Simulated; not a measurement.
# Converging the field response of a ZnF2 (110) film, part 2 of 3

Which settings does the induced dipole of a ZnF2 (110) film need, and which can be cut?

Plane-wave DFT, PBE, built-in PAW (the session's first sound run).

So far, equivalent conductor thickness p/(ε₀AE) (Å): step 2 (single point, setting first choice) 6.27; step 5 (run, box 27.3 Å (run 2)) 6.27; step 6 (single point, box 27.3 Å (run 2)) 6.86; step 7 (run, box 27.3 Å (run 3)) 6.38; step 8 (run, box 27.3 Å (run 4)) 6.27.

### 9. Single point, box 27.3 Å (run 3)

Contents of input.yaml:

```yaml
crystal:
  lattice:
    - [3.134, 0.0, 0.0]
    - [0.0, 6.6524606, 0.0]
    - [0.0, 0.0, 27.2735300728]
  atoms:
    - { symbol: F, position: [0.0, 0.5, 0.3299902864] }
    - { symbol: Zn, position: [0.0, 0.0, 0.3780418123] }
    - { symbol: Zn, position: [0.5, 0.5, 0.3780418123] }
    - { symbol: F, position: [0.5, 0.803, 0.3780418123] }
    - { symbol: F, position: [0.5, 0.197, 0.3780418123] }
    - { symbol: F, position: [0.0, 0.5, 0.4260933383] }
    - { symbol: F, position: [0.0, 0.0, 0.4519484741] }
    - { symbol: Zn, position: [0.0, 0.5, 0.5] }
    - { symbol: Zn, position: [0.5, 0.0, 0.5] }
    - { symbol: F, position: [0.5, 0.303, 0.5] }
    - { symbol: F, position: [0.5, 0.697, 0.5] }
    - { symbol: F, position: [0.0, 0.0, 0.5480515259] }
    - { symbol: F, position: [0.0, 0.5, 0.5739066617] }
    - { symbol: Zn, position: [0.0, 0.0, 0.6219581877] }
    - { symbol: Zn, position: [0.5, 0.5, 0.6219581877] }
    - { symbol: F, position: [0.5, 0.803, 0.6219581877] }
    - { symbol: F, position: [0.5, 0.197, 0.6219581877] }
    - { symbol: F, position: [0.0, 0.5, 0.6700097136] }
kpoints:
  mp_grid: { grid: [16, 8, 1] }
hamiltonian:
  xc: pbe
scf:
  occupations: { method: fixed }
  convergence: { dr2_threshold: 1.0e-10 }
efield:
  axis: 3
  dipole_correction: true
  ramp_position: 0.97
  ramp_width: 0.06
  amplitude: 0.1
output:
  write_potential: true
  write_density: true
  volumetric_format: npy
```

Started as:

```console
$ dft run input.yaml --threads 4 --pin off --max-ram 6144MiB --backend cpu --events-out ev --progress --plain --runs-dir out
```

Numbers of over 12 decimals in the logs are rounded to 6 here.

The log of the run:

```text
[...]
Crystal: 18 atoms, lattice volume = 568.621 Å³
Basis set: ecut = 420 eV, 11135 PW (Γ)
Bands: 96, of which v1, the nominal top of the filled ones, is band 78 counted from 1 (77 counted from 0)
Symmetry: 4 space group operations
k-points: 45 of 128
[...]
k-point 0: bands = [... 74 lower, -3.9708, -3.8615, -3.4529, -3.1466, -0.7287, -0.2249, 1.1649, 3.1178, ... 14 higher]
  k-point 1: bands = [... 74 lower, -3.9549, -3.8528, -3.4525, -3.1462, -0.6518, -0.1732, 1.2021, 2.9234, ... 14 higher]
  k-point 2: bands = [... 74 lower, -3.9289, -3.8212, -3.4516, -3.1452, -0.4468, -0.0330, 1.2991, 2.5069, ... 14 higher]
  k-point 44: bands = [... 74 lower, -3.8120, -3.8074, -3.7117, -3.4581, 2.0350, 2.3435, 4.4985, 4.5478, ... 14 higher]
[key lines of the parts left out:]
SCF converged after 14 iterations
Free energy (F): -29620.870156 eV
Fermi energy:    -3.143730 eV
Dipole field:    D = 0.022976 V/Å  (p = 0.072200 e·Å, saw-weighted, corrected)
```

Elapsed: 54 s, on 4 threads of Intel Xeon Platinum 8559C (Emerald Rapids), shared host; peak memory 3 GiB; 3.5 min of CPU time.

The dipole corresponds to a conductor 6.266 Å thick, +0.00 % from the first choice, at 3.2 times its CPU time.

### 10. Single point, box 19.3 Å

The cell differs from the one that the last finished run ended in (c 27.274 → 19.274 Å).

Contents of input.yaml:

```yaml
crystal:
  lattice:
    - [3.134, 0.0, 0.0]
    - [0.0, 6.6524606, 0.0]
    - [0.0, 0.0, 19.2735300728]
  atoms:
    - { symbol: F, position: [0.0, 0.5, 0.2594231561] }
    - { symbol: Zn, position: [0.0, 0.0, 0.3274197676] }
    - { symbol: Zn, position: [0.5, 0.5, 0.3274197676] }
    - { symbol: F, position: [0.5, 0.803, 0.3274197676] }
    - { symbol: F, position: [0.5, 0.197, 0.3274197676] }
    - { symbol: F, position: [0.0, 0.5, 0.3954163792] }
    - { symbol: F, position: [0.0, 0.0, 0.4320033884] }
    - { symbol: Zn, position: [0.0, 0.5, 0.5] }
    - { symbol: Zn, position: [0.5, 0.0, 0.5] }
    - { symbol: F, position: [0.5, 0.303, 0.5] }
    - { symbol: F, position: [0.5, 0.697, 0.5] }
    - { symbol: F, position: [0.0, 0.0, 0.5679966116] }
    - { symbol: F, position: [0.0, 0.5, 0.6045836208] }
    - { symbol: Zn, position: [0.0, 0.0, 0.6725802324] }
    - { symbol: Zn, position: [0.5, 0.5, 0.6725802324] }
    - { symbol: F, position: [0.5, 0.803, 0.6725802324] }
    - { symbol: F, position: [0.5, 0.197, 0.6725802324] }
    - { symbol: F, position: [0.0, 0.5, 0.7405768439] }
kpoints:
  mp_grid: { grid: [8, 4, 1] }
hamiltonian:
  xc: pbe
scf:
  occupations: { method: fixed }
  convergence: { dr2_threshold: 1.0e-10 }
efield:
  axis: 3
  dipole_correction: true
  ramp_position: 0.97
  ramp_width: 0.06
  amplitude: 0.1
output:
  write_potential: true
  write_density: true
  volumetric_format: npy
```

The log of the run:

```text
[...]
Crystal: 18 atoms, lattice volume = 401.830 Å³
Basis set: ecut = 420 eV, 7881 PW (Γ)
Bands: 96, of which v1, the nominal top of the filled ones, is band 78 counted from 1 (77 counted from 0)
Symmetry: 4 space group operations
k-points: 15 of 32
[...]
k-point 0: bands = [... 74 lower, -2.0655, -1.9563, -1.5476, -1.2413, 1.1765, 1.6804, 3.0699, 5.0224, ... 14 higher]
  k-point 1: bands = [... 74 lower, -2.0236, -1.9159, -1.5463, -1.2399, 1.4584, 1.8723, 3.2043, 4.4118, ... 14 higher]
  k-point 2: bands = [... 74 lower, -2.0080, -1.8548, -1.5451, -1.2385, 1.8190, 2.1395, 3.3413, 3.8582, ... 14 higher]
  k-point 14: bands = [... 74 lower, -1.9067, -1.9022, -1.8064, -1.5526, 3.9400, 4.2485, 6.4039, 6.4531, ... 14 higher]
[key lines of the parts left out:]
SCF converged after 14 iterations
Free energy (F): -29620.869611 eV
Fermi energy:    -1.238537 eV
Dipole field:    D = 0.032512 V/Å  (p = 0.072199 e·Å, saw-weighted, corrected)
```

Wall time 12 s (4 threads); peak memory 1.4 GiB.

The dipole corresponds to a conductor 6.266 Å thick, -0.00 % from the first choice, at 0.71 times its CPU time.

### 11. Single point, box 23.3 Å

The cell differs from the one that the last finished run ended in (c 19.274 → 23.274 Å).

input.yaml, the sections that differ from step 10:

```yaml
crystal:
  lattice:
    - [3.134, 0.0, 0.0]
    - [0.0, 6.6524606, 0.0]
    - [0.0, 0.0, 23.2735300728]
  atoms:
    - { symbol: F, position: [0.0, 0.5, 0.3007708748] }
    - { symbol: Zn, position: [0.0, 0.0, 0.3570809719] }
    - { symbol: Zn, position: [0.5, 0.5, 0.3570809719] }
    - { symbol: F, position: [0.5, 0.803, 0.3570809719] }
    - { symbol: F, position: [0.5, 0.197, 0.3570809719] }
    - { symbol: F, position: [0.0, 0.5, 0.413391069] }
    - { symbol: F, position: [0.0, 0.0, 0.4436899029] }
    - { symbol: Zn, position: [0.0, 0.5, 0.5] }
    - { symbol: Zn, position: [0.5, 0.0, 0.5] }
    - { symbol: F, position: [0.5, 0.303, 0.5] }
    - { symbol: F, position: [0.5, 0.697, 0.5] }
    - { symbol: F, position: [0.0, 0.0, 0.5563100971] }
    - { symbol: F, position: [0.0, 0.5, 0.586608931] }
    - { symbol: Zn, position: [0.0, 0.0, 0.6429190281] }
    - { symbol: Zn, position: [0.5, 0.5, 0.6429190281] }
    - { symbol: F, position: [0.5, 0.803, 0.6429190281] }
    - { symbol: F, position: [0.5, 0.197, 0.6429190281] }
    - { symbol: F, position: [0.0, 0.5, 0.6992291252] }
# kpoints, hamiltonian, scf, efield, output: as in step 10
```

The log of the run:

```text
[...]
Crystal: 18 atoms, lattice volume = 485.225 Å³
Basis set: ecut = 420 eV, 9509 PW (Γ)
Bands: 96, of which v1, the nominal top of the filled ones, is band 78 counted from 1 (77 counted from 0)
Symmetry: 4 space group operations
k-points: 15 of 32
[...]
k-point 0: bands = [... 74 lower, -3.1820, -3.0727, -2.6640, -2.3578, 0.0602, 0.5640, 1.9537, 3.9067, ... 14 higher]
  k-point 1: bands = [... 74 lower, -3.1400, -3.0324, -2.6627, -2.3563, 0.3421, 0.7559, 2.0880, 3.2958, ... 14 higher]
  k-point 2: bands = [... 74 lower, -3.1245, -2.9712, -2.6614, -2.3549, 0.7028, 1.0232, 2.2248, 2.7421, ... 14 higher]
  k-point 14: bands = [... 74 lower, -3.0231, -3.0185, -2.9228, -2.6692, 2.8238, 3.1322, 5.2871, 5.3368, ... 14 higher]
[key lines of the parts left out:]
SCF converged after 14 iterations
Free energy (F): -29620.869317 eV
Fermi energy:    -2.354893 eV
Dipole field:    D = 0.026926 V/Å  (p = 0.072203 e·Å, saw-weighted, corrected)
```

The job ended after 15 s (4 threads; peak memory 1.6 GiB; 58 s of CPU time).

The dipole corresponds to a conductor 6.267 Å thick, +0.00 % from the first choice, at 0.87 times its CPU time.

### 12. Single point, box 35.3 Å

The cell differs from the one that the last finished run ended in (c 23.274 → 35.274 Å).

input.yaml, the sections that differ from step 11:

```yaml
crystal:
  lattice:
    - [3.134, 0.0, 0.0]
    - [0.0, 6.6524606, 0.0]
    - [0.0, 0.0, 35.2735300728]
  atoms:
    - { symbol: F, position: [0.0, 0.5, 0.3685483129] }
    - { symbol: Zn, position: [0.0, 0.0, 0.4057018027] }
    - { symbol: Zn, position: [0.5, 0.5, 0.4057018027] }
    - { symbol: F, position: [0.5, 0.803, 0.4057018027] }
    - { symbol: F, position: [0.5, 0.197, 0.4057018027] }
    - { symbol: F, position: [0.0, 0.5, 0.4428552924] }
    - { symbol: F, position: [0.0, 0.0, 0.4628465103] }
    - { symbol: Zn, position: [0.0, 0.5, 0.5] }
    - { symbol: Zn, position: [0.5, 0.0, 0.5] }
    - { symbol: F, position: [0.5, 0.303, 0.5] }
    - { symbol: F, position: [0.5, 0.697, 0.5] }
    - { symbol: F, position: [0.0, 0.0, 0.5371534897] }
    - { symbol: F, position: [0.0, 0.5, 0.5571447076] }
    - { symbol: Zn, position: [0.0, 0.0, 0.5942981973] }
    - { symbol: Zn, position: [0.5, 0.5, 0.5942981973] }
    - { symbol: F, position: [0.5, 0.803, 0.5942981973] }
    - { symbol: F, position: [0.5, 0.197, 0.5942981973] }
    - { symbol: F, position: [0.0, 0.5, 0.6314516871] }
# kpoints, hamiltonian, scf, efield, output: as in step 11
```

The log of the run:

```text
[...]
Crystal: 18 atoms, lattice volume = 735.411 Å³
Basis set: ecut = 420 eV, 14409 PW (Γ)
Bands: 96, of which v1, the nominal top of the filled ones, is band 78 counted from 1 (77 counted from 0)
Symmetry: 4 space group operations
k-points: 15 of 32
[...]
k-point 0: bands = [... 74 lower, -5.0117, -4.9025, -4.4938, -4.1875, -1.7695, -1.2657, 0.1241, 2.0769, ... 14 higher]
  k-point 1: bands = [... 74 lower, -4.9698, -4.8621, -4.4925, -4.1861, -1.4876, -1.0737, 0.2583, 1.4661, ... 14 higher]
  k-point 2: bands = [... 74 lower, -4.9542, -4.8010, -4.4912, -4.1847, -1.1269, -0.8064, 0.3950, 0.9125, ... 14 higher]
  k-point 14: bands = [... 74 lower, -4.8529, -4.8483, -4.7526, -4.4989, 0.9941, 1.3027, 3.4572, 3.5070, ... 14 higher]
[key lines of the parts left out:]
SCF converged after 14 iterations
Free energy (F): -29620.870125 eV
Fermi energy:    -4.184663 eV
Dipole field:    D = 0.017761 V/Å  (p = 0.072181 e·Å, saw-weighted, corrected)
```

The job ended after 23 s (4 threads; peak memory 2.3 GiB).

The dipole corresponds to a conductor 6.265 Å thick, -0.03 % from the first choice, at 1.4 times its CPU time.

### 13. Run, box 27.3 Å (run 5)

Contents of input.yaml:

```yaml
crystal:
  lattice:
    - [3.134, 0.0, 0.0]
    - [0.0, 6.6524606, 0.0]
    - [0.0, 0.0, 27.2735300728]
  atoms:
    - { symbol: F, position: [0.0, 0.5, 0.3299902864] }
    - { symbol: Zn, position: [0.0, 0.0, 0.3780418123] }
    - { symbol: Zn, position: [0.5, 0.5, 0.3780418123] }
    - { symbol: F, position: [0.5, 0.803, 0.3780418123] }
    - { symbol: F, position: [0.5, 0.197, 0.3780418123] }
    - { symbol: F, position: [0.0, 0.5, 0.4260933383] }
    - { symbol: F, position: [0.0, 0.0, 0.4519484741] }
    - { symbol: Zn, position: [0.0, 0.5, 0.5] }
    - { symbol: Zn, position: [0.5, 0.0, 0.5] }
    - { symbol: F, position: [0.5, 0.303, 0.5] }
    - { symbol: F, position: [0.5, 0.697, 0.5] }
    - { symbol: F, position: [0.0, 0.0, 0.5480515259] }
    - { symbol: F, position: [0.0, 0.5, 0.5739066617] }
    - { symbol: Zn, position: [0.0, 0.0, 0.6219581877] }
    - { symbol: Zn, position: [0.5, 0.5, 0.6219581877] }
    - { symbol: F, position: [0.5, 0.803, 0.6219581877] }
    - { symbol: F, position: [0.5, 0.197, 0.6219581877] }
    - { symbol: F, position: [0.0, 0.5, 0.6700097136] }
kpoints:
  mp_grid: { grid: [8, 4, 1] }
hamiltonian:
  xc: pbe
scf:
  occupations: { method: fixed }
  convergence: { dr2_threshold: 1.0e-10 }
efield:
  axis: 3
  dipole_correction: true
  ramp_position: 0.97
  ramp_width: 0.06
  amplitude: 0.005
output:
  write_potential: true
  write_density: true
  volumetric_format: npy
```

The log of the run:

```text
[...]
Crystal: 18 atoms, lattice volume = 568.621 Å³
Basis set: ecut = 420 eV, 11135 PW (Γ)
Bands: 96, of which v1, the nominal top of the filled ones, is band 78 counted from 1 (77 counted from 0)
Symmetry: 4 space group operations
k-points: 15 of 32
[...]
k-point 0: bands = [... 74 lower, -4.0429, -4.0246, -3.3102, -3.2897, -0.6932, -0.2553, 1.1630, 3.1570, ... 14 higher]
  k-point 1: bands = [... 74 lower, -3.9949, -3.9779, -3.3087, -3.2883, -0.3979, -0.0774, 1.2986, 2.5266, ... 14 higher]
  k-point 2: bands = [... 74 lower, -3.9286, -3.9125, -3.3072, -3.2870, 0.0041, 0.1463, 1.4438, 1.9542, ... 14 higher]
  k-point 14: bands = [... 74 lower, -3.8954, -3.8775, -3.7436, -3.5300, 2.1681, 2.2112, 4.4994, 4.5481, ... 14 higher]
[key lines of the parts left out:]
SCF converged after 14 iterations
Free energy (F): -29620.866174 eV
Fermi energy:    -3.287048 eV
Dipole field:    D = 0.001149 V/Å  (p = 0.003610 e·Å, saw-weighted, corrected)
```

Elapsed: 17 s, on 4 threads; peak memory 1.9 GiB.

The dipole corresponds to a conductor 6.266 Å thick, -0.00 % from the first choice, at 0.99 times its CPU time.

### 14. Single point, box 27.3 Å (run 4)

input.yaml, as its differences from that of step 13:

```diff
@@ -36,3 +36,3 @@
   ramp_width: 0.06
-  amplitude: 0.005
+  amplitude: 0.03
 output:
```

The log of the run:

```text
[...]
Crystal: 18 atoms, lattice volume = 568.621 Å³
Basis set: ecut = 420 eV, 11135 PW (Γ)
Bands: 96, of which v1, the nominal top of the filled ones, is band 78 counted from 1 (77 counted from 0)
Symmetry: 4 space group operations
k-points: 15 of 32
[...]
k-point 0: bands = [... 74 lower, -4.0804, -3.9820, -3.3463, -3.2535, -0.6965, -0.2524, 1.1632, 3.1528, ... 14 higher]
  k-point 1: bands = [... 74 lower, -4.0357, -3.9369, -3.3449, -3.2521, -0.4027, -0.0730, 1.2986, 2.5248, ... 14 higher]
  k-point 2: bands = [... 74 lower, -3.9686, -3.8724, -3.3435, -3.2507, -0.0078, 0.1580, 1.4431, 1.9541, ... 14 higher]
  k-point 14: bands = [... 74 lower, -3.9040, -3.8339, -3.7513, -3.5220, 2.1395, 2.2397, 4.4993, 4.5481, ... 14 higher]
[key lines of the parts left out:]
SCF converged after 14 iterations
Free energy (F): -29620.866489 eV
Fermi energy:    -3.250713 eV
Dipole field:    D = 0.006893 V/Å  (p = 0.021659 e·Å, saw-weighted, corrected)
```

The job ended after 17 s (4 threads; peak memory 1.9 GiB).

The dipole corresponds to a conductor 6.266 Å thick, -0.00 % from the first choice, at 1.00 times its CPU time.

### 15. Run, box 27.3 Å (run 6)

input.yaml, as its differences from that of step 14:

```diff
@@ -36,3 +36,3 @@
   ramp_width: 0.06
-  amplitude: 0.03
+  amplitude: 0.3
 output:
```

The log of the run:

```text
[...]
Crystal: 18 atoms, lattice volume = 568.621 Å³
Basis set: ecut = 420 eV, 11135 PW (Γ)
Bands: 96, of which v1, the nominal top of the filled ones, is band 78 counted from 1 (77 counted from 0)
Symmetry: 4 space group operations
k-points: 15 of 32
[...]
k-point 0: bands = [... 74 lower, -3.7571, -3.6504, -3.5185, -2.8401, -0.9284, -0.0675, 1.1802, 2.6799, ... 14 higher]
  k-point 1: bands = [... 74 lower, -3.7559, -3.5991, -3.4901, -2.8385, -0.6799, 0.1630, 1.3037, 2.3715, ... 14 higher]
  k-point 2: bands = [... 74 lower, -3.7547, -3.5750, -3.4395, -2.8369, -0.3708, 0.5007, 1.3737, 1.9438, ... 14 higher]
  k-point 14: bands = [... 74 lower, -4.0532, -3.5305, -3.3639, -3.1876, 1.7270, 2.6449, 4.4910, 4.5450, ... 14 higher]
[key lines of the parts left out:]
SCF converged after 14 iterations
Free energy (F): -29620.898661 eV
Fermi energy:    -2.836880 eV
Dipole field:    D = 0.068960 V/Å  (p = 0.216698 e·Å, saw-weighted, corrected)
```

Wall time 18 s (4 threads); peak memory 1.9 GiB; 70 s of CPU time.

The dipole corresponds to a conductor 6.269 Å thick, +0.04 % from the first choice, at 1.1 times its CPU time.

### 16. Run, box 27.3 Å (run 7)

input.yaml, as its differences from that of step 15:

```diff
@@ -30,3 +30,3 @@
   occupations: { method: fixed }
-  convergence: { dr2_threshold: 1.0e-10 }
+  convergence: { dr2_threshold: 0.0001 }
 efield:
@@ -36,3 +36,3 @@
   ramp_width: 0.06
-  amplitude: 0.3
+  amplitude: 0.1
 output:
```

The log of the run:

```text
[...]
Crystal: 18 atoms, lattice volume = 568.621 Å³
Basis set: ecut = 420 eV, 11135 PW (Γ)
Bands: 96, of which v1, the nominal top of the filled ones, is band 78 counted from 1 (77 counted from 0)
Symmetry: 4 space group operations
k-points: 15 of 32
[...]
k-point 0: bands = [... 74 lower, -3.9741, -3.8645, -3.4556, -3.1500, -0.7299, -0.2261, 1.1636, 3.1161, ... 14 higher]
  k-point 1: bands = [... 74 lower, -3.9319, -3.8244, -3.4542, -3.1486, -0.4479, -0.0341, 1.2977, 2.5051, ... 14 higher]
  k-point 2: bands = [... 74 lower, -3.9162, -3.7634, -3.4529, -3.1471, -0.0868, 0.2332, 1.4341, 1.9516, ... 14 higher]
  k-point 14: bands = [... 74 lower, -3.8147, -3.8103, -3.7148, -3.4613, 2.0347, 2.3427, 4.4971, 4.5464, ... 14 higher]
[key lines of the parts left out:]
SCF converged after 7 iterations
Free energy (F): -29620.869766 eV
Fermi energy:    -3.147120 eV
Dipole field:    D = 0.022912 V/Å  (p = 0.071998 e·Å, saw-weighted, corrected)
```

It took 15 s on 4 threads; peak memory 1.8 GiB; 57 s of CPU time.

The dipole corresponds to a conductor 6.249 Å thick, -0.28 % from the first choice, at 0.86 times its CPU time.

### 17. Single point, box 27.3 Å (run 5)

input.yaml, as its differences from that of step 16:

```diff
@@ -30,3 +30,3 @@
   occupations: { method: fixed }
-  convergence: { dr2_threshold: 0.0001 }
+  convergence: { dr2_threshold: 1.0e-06 }
 efield:
```

The log of the run:

```text
[...]
Crystal: 18 atoms, lattice volume = 568.621 Å³
Basis set: ecut = 420 eV, 11135 PW (Γ)
Bands: 96, of which v1, the nominal top of the filled ones, is band 78 counted from 1 (77 counted from 0)
Symmetry: 4 space group operations
k-points: 15 of 32
[...]
k-point 0: bands = [... 74 lower, -3.9707, -3.8616, -3.4528, -3.1466, -0.7286, -0.2248, 1.1649, 3.1178, ... 14 higher]
  k-point 1: bands = [... 74 lower, -3.9289, -3.8212, -3.4515, -3.1451, -0.4468, -0.0329, 1.2991, 2.5069, ... 14 higher]
  k-point 2: bands = [... 74 lower, -3.9134, -3.7600, -3.4502, -3.1437, -0.0861, 0.2344, 1.4361, 1.9532, ... 14 higher]
  k-point 14: bands = [... 74 lower, -3.8120, -3.8072, -3.7118, -3.4580, 2.0351, 2.3436, 4.4986, 4.5479, ... 14 higher]
[key lines of the parts left out:]
SCF converged after 10 iterations
Free energy (F): -29620.869774 eV
Fermi energy:    -3.143652 eV
Dipole field:    D = 0.022978 V/Å  (p = 0.072205 e·Å, saw-weighted, corrected)
```

The job ended after 15 s (4 threads; peak memory 1.8 GiB; 58 s of CPU time).

The dipole corresponds to a conductor 6.267 Å thick, +0.01 % from the first choice, at 0.89 times its CPU time.

### 18. Run, box 27.3 Å (run 8)

input.yaml, as its differences from that of step 17:

```diff
@@ -30,3 +30,3 @@
   occupations: { method: fixed }
-  convergence: { dr2_threshold: 1.0e-06 }
+  convergence: { dr2_threshold: 1.0e-08 }
 efield:
```

The log of the run:

```text
[...]
Crystal: 18 atoms, lattice volume = 568.621 Å³
Basis set: ecut = 420 eV, 11135 PW (Γ)
Bands: 96, of which v1, the nominal top of the filled ones, is band 78 counted from 1 (77 counted from 0)
Symmetry: 4 space group operations
k-points: 15 of 32
[...]
k-point 0: bands = [... 74 lower, -3.9708, -3.8615, -3.4529, -3.1466, -0.7287, -0.2249, 1.1649, 3.1177, ... 14 higher]
  k-point 1: bands = [... 74 lower, -3.9289, -3.8212, -3.4516, -3.1451, -0.4468, -0.0330, 1.2991, 2.5069, ... 14 higher]
  k-point 2: bands = [... 74 lower, -3.9133, -3.7601, -3.4502, -3.1437, -0.0861, 0.2343, 1.4360, 1.9531, ... 14 higher]
  k-point 14: bands = [... 74 lower, -3.8120, -3.8074, -3.7117, -3.4581, 2.0350, 2.3435, 4.4985, 4.5478, ... 14 higher]
[key lines of the parts left out:]
SCF converged after 11 iterations
Free energy (F): -29620.869774 eV
Fermi energy:    -3.143706 eV
Dipole field:    D = 0.022976 V/Å  (p = 0.072200 e·Å, saw-weighted, corrected)
```

It took 16 s on 4 threads; peak memory 1.9 GiB.

The dipole corresponds to a conductor 6.266 Å thick, -0.00 % from the first choice, at 0.93 times its CPU time.

(Continued in part 3 of 3.)

[Logs are printed without paths, hosts, clocks, repeated set-up lines and the standing remarks that a program may print on its own settings, such as how far it seeks lower states.]

[Hosts, paths, dates, database ids (printed as entryN), source tags and the programs' standing remarks are cut or masked in the printed files.]

[Maps of the electrostatic potential energy from the program leave out the sawtooth potential of an applied field or a dipole correction, so their vacuum need not be flat; planar profiles and work functions include it.]
